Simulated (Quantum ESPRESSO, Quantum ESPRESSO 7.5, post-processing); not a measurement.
# F-CC-F chair, 1 layer, stepped through the field along the normal

Aim: how the results for F-CC-F chair, 1 layer change with the field along the normal.

Main program and level: Quantum ESPRESSO 7.5; plane-wave DFT, PBE, GBRV ultrasoft pseudopotentials (geometry by pw.x at PBE-D3(BJ), GBRV ultrasoft).

Report form: the programs' logs are mostly left out.

**1. Starting point**

The cell holds 4 atoms: 2 F and 2 C. Cell: a = 2.508 Å, b = 2.508 Å, c = 20.167 Å, α = 90.0°, β = 90.0°, γ = 120.0°. Vacuum lies along c.

Set-up: Cell and atoms are relaxed without a field with a D3(BJ) correction and then held. Sawtooth field with dipole correction, 17 Å of vacuum in the starting cell, Fermi-Dirac smearing of 0.002 Ry; bands along a path at each field.

Members -0.05, 0.1, -0.1, 0.2, -0.2, 0.3 and -0.3 took the same steps and show in the table alone.

This sheet is a model structure: its symmetry is held, and its stability is not tested here.

**2. Variable-cell relaxation of the reference**

What the set-up leaves free in this member is relaxed.

File ref.relax.in:

```
&control
  prefix = 'ref.relax'
  outdir = './out'
  pseudo_dir = './pseudo'
  nstep = 80
  forc_conv_thr = 0.0004
  calculation = 'vc-relax'
  etot_conv_thr = 1e-06
/
&system
  ibrav = 0
  nat = 4
  ntyp = 2
  ecutwfc = 50
  ecutrho = 250
  vdw_corr = 'grimme-d3'
  dftd3_version = 4
  occupations = 'smearing'
  smearing = 'fd'
  degauss = 0.004
/
&electrons
  conv_thr = 1e-09
  mixing_beta = 0.4
  electron_maxstep = 120
  mixing_mode = 'plain'
/
&ions
/
&cell
  cell_dofree = '2Dxy'
  press_conv_thr = 0.3
/
ATOMIC_SPECIES
  F   18.9984  f_pbe_v1.4.uspp.F.UPF
  C   12.0110  c_pbe_v1.2.uspp.F.UPF
CELL_PARAMETERS angstrom
  2.50800000000000 0.00000000000000 0.00000000000000
  -1.25400000000000 2.17199171269137 0.00000000000000
  0.00000000000000 0.00000000000000 20.16666666666667
ATOMIC_POSITIONS crystal
  F   0.666666666700 0.333333333300 0.421487603306
  C   0.666666666700 0.333333333300 0.487438016529
  C   0.333333333300 0.666666666700 0.512561983471
  F   0.333333333300 0.666666666700 0.578512396694
K_POINTS automatic
  12 12 1 0 0 0
```

Launch:

```
OMP_NUM_THREADS=1 mpirun -n 4 pw.x -nk 4 -in ref.relax.in > ref.relax.out
```

Wall time 39 s (4 MPI ranks of Intel Xeon Platinum 8488C (Sapphire Rapids), shared host); peak memory 0.4 GiB; 2.6 min of CPU time.

Relaxation path:

| step | energy less that of the first step (eV) | largest force (eV/Å) | volume (Å³) |
| --- | --- | --- | --- |
| 1 | 0.0000 | 2.0872 | 109.85 |
| 2 | -0.1177 | 1.5712 | 111.94 |
| 3 | -0.1887 | 0.3659 | 113.78 |
| 4 | -0.2151 | 0.2371 | 116.01 |
| 5 | -0.2220 | 0.1913 | 117.36 |
| 6 | -0.2234 | 0.0429 | 117.91 |
| 7 | -0.2234 | 0.0050 | 117.90 |
| 8 | -0.2234 | 0.0001 | 117.88 |
| 9 | -0.2243 | 0.0007 | 117.88 |

| cell as run | before | after | change |
| --- | --- | --- | --- |
| a (Å) | 2.508 | 2.598 | +3.6 % |
| b (Å) | 2.508 | 2.598 | +3.6 % |

The atoms that moved most (Å, along periodic axes as changes of fractional coordinates times the final cell, across vacuum about the mean position):

| atom | dx | dy | dz | length |
| --- | --- | --- | --- | --- |
| F1 | 0.000 | 0.000 | -0.040 | 0.040 |
| F4 | 0.000 | 0.000 | 0.040 | 0.040 |
| C2 | 0.000 | 0.000 | 0.009 | 0.009 |
| C3 | 0.000 | 0.000 | -0.009 | 0.009 |

Final coordinates:

```xyz
4
Lattice="2.5980 0.0000 0.0000 -1.2990 2.2500 0.0000 0.0000 0.0000 20.1667" Properties=species:S:1:pos:R:3
F     1.2990    0.7500    8.4595
C     1.2990    0.7500    9.8390
C     0.0000    1.5000   10.3277
F     0.0000    1.5000   11.7071
```

 The last row is no step: it is a fresh SCF in the final cell with a new plane-wave basis, -1 meV from the row before.

This step gave:

* free energy: -1634.7621 eV
* Fermi energy: -2.629 eV

**3. SCF with pw.x, 0 V/Å**

The self-consistent run of this member.

Level of this step: plane-wave DFT, PBE, GBRV ultrasoft pseudopotentials (Quantum ESPRESSO 7.5).

File m0.scf.in:

```
&control
  prefix = 'm0.scf'
  outdir = './out'
  pseudo_dir = './pseudo'
  calculation = 'scf'
  tprnfor = .true.
  tefield = .true.
  dipfield = .true.
/
&system
  ibrav = 0
  nat = 4
  ntyp = 2
  ecutwfc = 40
  ecutrho = 200
  occupations = 'smearing'
  smearing = 'fd'
  degauss = 0.002
  edir = 3
  emaxpos = 0.97
  eopreg = 0.04
  eamp = 0.0
  nbnd = 17
/
&electrons
  conv_thr = 1e-09
  mixing_beta = 0.4
  electron_maxstep = 120
  mixing_mode = 'plain'
/
ATOMIC_SPECIES
  F   18.9984  f_pbe_v1.4.uspp.F.UPF
  C   12.0110  c_pbe_v1.2.uspp.F.UPF
CELL_PARAMETERS angstrom
  2.59802602700000 0.00000000000000 0.00000000000000
  -1.29901301400000 2.24995653900000 0.00000000000000
  0.00000000000000 0.00000000000000 20.16666666700000
ATOMIC_POSITIONS crystal
  F   0.666666666700 0.333333333300 0.419481386700
  C   0.666666666700 0.333333333300 0.487883030800
  C   0.333333333300 0.666666666700 0.512116969200
  F   0.333333333300 0.666666666700 0.580518613300
K_POINTS automatic
  12 12 1 0 0 0
```

Launch:

```
OMP_NUM_THREADS=1 mpirun -n 4 pw.x -nk 4 -in m0.scf.in > m0.scf.out
```

It took 12 s on 4 MPI ranks; peak memory 0.35 GiB; 46 s of CPU time.

Numbers from this step:

```
free energy                          : -1634.4581 eV
Fermi energy                         : -2.679 eV
dipole along the normal              : 0 e·Å
valence top, on the run's zero       : -4.250 eV
conduction bottom, on the run's zero : -1.116 eV
gap by band count                    : 3.134 eV
```

**4. Potential by pp.x, 0 V/Å**

plot_num = 11 writes the bare and Hartree potential, from which vacuum levels or, in a crystal, the mean potential are read.

File m0.pot.in:

```
&inputpp
  prefix = 'm0.scf'
  outdir = './out'
  filplot = 'm0.pot.dat'
  plot_num = 11
/
```

Launch:

```
OMP_NUM_THREADS=1 mpirun -n 4 pp.x -in m0.pot.in > m0.pot.out
```

Elapsed: 1.3 s, on 4 MPI ranks; peak memory 0.09 GiB; 4.3 s of CPU time.

This step gave:

* slope of the potential above: 5.75e-5 eV/Å
* upper vacuum line continued to the top atoms, over the valence top: 7.877 eV
* slope of the potential below: -3.33e-5 eV/Å
* lower vacuum line continued to the bottom atoms, over the valence top: 7.877 eV
* vacuum level at the upper face over the valence top of the mesh: 7.877 eV
* vacuum level at the lower face over the valence top of the mesh: 7.877 eV

Electrostatic potential energy of an electron, with the sawtooth; zero at the highest filled level of the SCF mesh. Table of potential energy, planar mean by z:

z (Å), potential energy, planar mean (eV) and a bar from the least value:
```
      0.0        7.9 ##############################
      0.5        7.9 ##############################
      1.0        7.9 ##############################
      1.5        7.9 ##############################
      2.0        7.9 ##############################
      2.5        7.9 ##############################
      3.0        7.9 ##############################
      3.5        7.9 ##############################
      4.0        7.9 ##############################
      4.5        7.9 ##############################
      5.0        7.9 ##############################
      5.5        7.9 ##############################
      6.0        7.9 ##############################
      6.5        7.9 ##############################
      7.0        7.8 ##############################
      7.5        7.4 ##############################
      8.0        3.2 #########################
      8.5       -6.0 ###############
      9.0       -0.4 #####################
      9.5       -8.3 ############
     10.0      -19.0 
     10.5      -13.0 #######
     11.0       -0.9 ####################
     11.5       -4.8 ################
     12.0       -0.8 ####################
     12.5        6.9 #############################
     13.0        7.8 ##############################
     13.5        7.9 ##############################
     14.0        7.9 ##############################
     14.5        7.9 ##############################
     15.0        7.9 ##############################
     15.5        7.9 ##############################
     16.0        7.9 ##############################
     16.5        7.9 ##############################
     17.0        7.9 ##############################
     17.5        7.9 ##############################
     18.0        7.9 ##############################
     18.5        7.9 ##############################
     19.0        7.9 ##############################
     19.5        7.9 ##############################
     20.0        7.9 ##############################
```

**5. Band structure, 0 V/Å**

Bands along a path place the edges.

m0.bands.in is the input of step 3 with these lines changed:

```diff
@@ -1,7 +1,6 @@
 &control
-  prefix = 'm0.scf'
+  prefix = 'm0.bands'
   outdir = './out'
   pseudo_dir = './pseudo'
-  calculation = 'scf'
-  tprnfor = .true.
+  calculation = 'bands'
   tefield = .true.
@@ -25,6 +24,6 @@
 &electrons
-  conv_thr = 1e-09
+  conv_thr = 1e-07
   mixing_beta = 0.4
   electron_maxstep = 120
-  mixing_mode = 'plain'
+  mixing_mode = 'local-TF'
 /
@@ -42,3 +41,7 @@
   F   0.333333333300 0.666666666700 0.580518613300
-K_POINTS automatic
-  12 12 1 0 0 0
+K_POINTS crystal_b
+4
+  0.0000000000 0.0000000000 0.0000000000 10
+  0.5000000000 0.0000000000 0.0000000000 10
+  0.3333333333 0.3333333333 0.0000000000 10
+  0.0000000000 0.0000000000 0.0000000000 1
```

Launch:

```
cp -r out/m0.scf.save out/m0.bands.save
cp out/m0.scf.xml out/m0.bands.xml
OMP_NUM_THREADS=1 mpirun -n 4 pw.x -nk 4 -in m0.bands.in > m0.bands.out
```

Elapsed: 4.8 s, on 4 MPI ranks; peak memory 0.27 GiB; 18 s of CPU time.

Band numbers count within the set of bands kept for display. Electronic bands along the path, in eV, zero at the highest filled level of the SCF mesh; v1 is the highest filled band, c1 the lowest empty one:

| point | v4 | v3 | v2 | v1 | c1 |
| --- | --- | --- | --- | --- | --- |
| Γ | -2.96 | -2.96 | 0.00 | 0.00 | 3.13 |
| halfway | -3.82 | -3.19 | -2.42 | -0.88 | 4.76 |
| M | -4.50 | -4.00 | -3.43 | -1.39 | 5.43 |
| halfway | -4.67 | -3.81 | -3.58 | -2.13 | 7.29 |
| K | -4.91 | -3.57 | -3.57 | -2.93 | 8.78 |
| halfway | -3.73 | -3.72 | -2.43 | -1.48 | 5.56 |
| Γ | -2.96 | -2.96 | 0.00 | 0.00 | 3.13 |

Along this path the valence top lies at Γ and the conduction bottom at Γ.

**6. Self-consistent run, 0.05 V/Å**

m1.scf.in is the input of step 3 with these lines changed:

```diff
@@ -1,3 +1,3 @@
 &control
-  prefix = 'm0.scf'
+  prefix = 'm1.scf'
   outdir = './out'
@@ -21,3 +21,3 @@
   eopreg = 0.04
-  eamp = 0.0
+  eamp = 0.00097235
   nbnd = 17
@@ -29,2 +29,3 @@
   mixing_mode = 'plain'
+  startingpot = 'file'
 /
```

Launch:

```
cp -r out/m0.scf.save out/m1.scf.save
OMP_NUM_THREADS=1 mpirun -n 4 pw.x -nk 4 -in m1.scf.in > m1.scf.out
```

It took 9.5 s on 4 MPI ranks; peak memory 0.35 GiB.

This step gave:

| Item | Value |
| --- | --- |
| free energy | -1634.4583 eV |
| Fermi energy | -2.671 eV |
| dipole along the normal | 0.005600 e·Å |
| valence top, on the run's zero | -4.242 eV |
| conduction bottom, on the run's zero | -1.108 eV |

**7. Ground state, 0.4 V/Å**

m9.scf.in is the input of step 6 with these lines changed:

```diff
@@ -1,3 +1,3 @@
 &control
-  prefix = 'm1.scf'
+  prefix = 'm9.scf'
   outdir = './out'
@@ -21,3 +21,3 @@
   eopreg = 0.04
-  eamp = 0.00097235
+  eamp = 0.00777876
   nbnd = 17
```

Launch:

```
cp -r out/m0.scf.save out/m9.scf.save
OMP_NUM_THREADS=1 mpirun -n 4 pw.x -nk 4 -in m9.scf.in > m9.scf.out
```

Run time: 11 s. Hardware: 4 MPI ranks; peak memory 0.35 GiB.

This step gave:

| Quantity | Value |
| --- | --- |
| free energy | -1634.4671 eV |
| Fermi energy | -2.741 eV |
| dipole along the normal | 0.04489 e·Å |
| valence top, on the run's zero | -4.183 eV |
| conduction bottom, on the run's zero | -1.055 eV |
| gap by band count | 3.128 eV |

**8. Self-consistent run, -0.4 V/Å**

m10.scf.in is the input of step 7 with these lines changed:

```diff
@@ -1,3 +1,3 @@
 &control
-  prefix = 'm9.scf'
+  prefix = 'm10.scf'
   outdir = './out'
@@ -21,3 +21,3 @@
   eopreg = 0.04
-  eamp = 0.00777876
+  eamp = -0.00777876
   nbnd = 17
```

Launch:

```
cp -r out/m0.scf.save out/m10.scf.save
OMP_NUM_THREADS=1 mpirun -n 4 pw.x -nk 4 -in m10.scf.in > m10.scf.out
```

The job ended after 12 s (4 MPI ranks; peak memory 0.35 GiB).

Read from the output:

```
Fermi energy                         : -2.732 eV
dipole along the normal              : -0.04489 e·Å
valence top, on the run's zero       : -4.316 eV
conduction bottom, on the run's zero : -1.188 eV
```

**9. The series side by side**

The series in one table, energies over the lowest:

| the field along the normal | dipole (e Å) | gap along the path (eV) | upper vacuum line at the top atoms, over the zero (eV) | lower vacuum line at the bottom atoms, over the zero (eV) | energy (eV) |
| --- | --- | --- | --- | --- | --- |
| -0.4 V/Å | -0.04489 | 3.128 | 7.922 | 7.832 | 0.0000 |
| -0.3 V/Å | -0.03367 | 3.131 | 7.911 | 7.843 | 0.0039 |
| -0.2 V/Å | -0.02244 | 3.133 | 7.9 | 7.855 | 0.0067 |
| -0.1 V/Å | -0.0112 | 3.134 | 7.888 | 7.866 | 0.0084 |
| -0.05 V/Å | -0.0056 | 3.134 | 7.883 | 7.872 | 0.0088 |
| 0 V/Å | 0 | 3.134 | 7.877 | 7.877 | 0.0090 |
| 0.05 V/Å | 0.0056 | 3.134 | 7.871 | 7.883 | 0.0088 |
| 0.1 V/Å | 0.0112 | 3.134 | 7.866 | 7.888 | 0.0084 |
| 0.2 V/Å | 0.02244 | 3.133 | 7.854 | 7.9 | 0.0067 |
| 0.3 V/Å | 0.03367 | 3.131 | 7.843 | 7.911 | 0.0039 |
| 0.4 V/Å | 0.04489 | 3.128 | 7.832 | 7.922 | 0.0000 |

**10. Worked from the printed numbers**

4πα/A = 180.95 × 0.1120 e Å²/V / 5.845 Å² = 3.47 Å.

In linear response the energy changes by −(p₀ + p)E/2: at 0.2 V/Å, −(0.0000 + 0.0224) × 0.2/2 = -0.0022 eV; the runs give -0.0022 eV.

**11. What came out**

```
4πα/A from the weak fields                                                       : 3.47 Å
gap along the path, at -0.4 V/Å and at 0.4 V/Å                                   : 3.13, 3.13 eV
upper vacuum line at the top atoms, over the zero, at -0.4 V/Å and at 0.4 V/Å    : 7.92, 7.83 eV
lower vacuum line at the bottom atoms, over the zero, at -0.4 V/Å and at 0.4 V/Å : 7.83, 7.92 eV
```

In words: The series holds 11 members; 4πα/A from the weak fields: 3.47 Å (PBE, GBRV ultrasoft). The strongest fields leave the weak-field line by 0.2 % of the induced dipole. From -0.4 V/Å to 0.4 V/Å the gap along the path stays within 0.006 eV. From -0.4 V/Å to 0.4 V/Å the upper vacuum line at the top atoms, over the zero stays within 0.090 eV. From -0.4 V/Å to 0.4 V/Å the lower vacuum line at the bottom atoms, over the zero stays within 0.090 eV. Ions are held; semilocal gaps are too small; in strong fields empty levels can belong to the vacuum.

[Logs are printed without paths, hosts, clocks, repeated set-up lines and the standing remarks that a program may print on its own settings, such as how far it seeks lower states.]

[Hosts, paths, dates, database ids (printed as entryN), source tags and the programs' standing remarks are cut or masked in the printed files.]

[Maps of the electrostatic potential energy from the unnamed code leave out the sawtooth potential of an applied field or a dipole correction, so their vacuum need not be flat; planar profiles and work functions include it.]
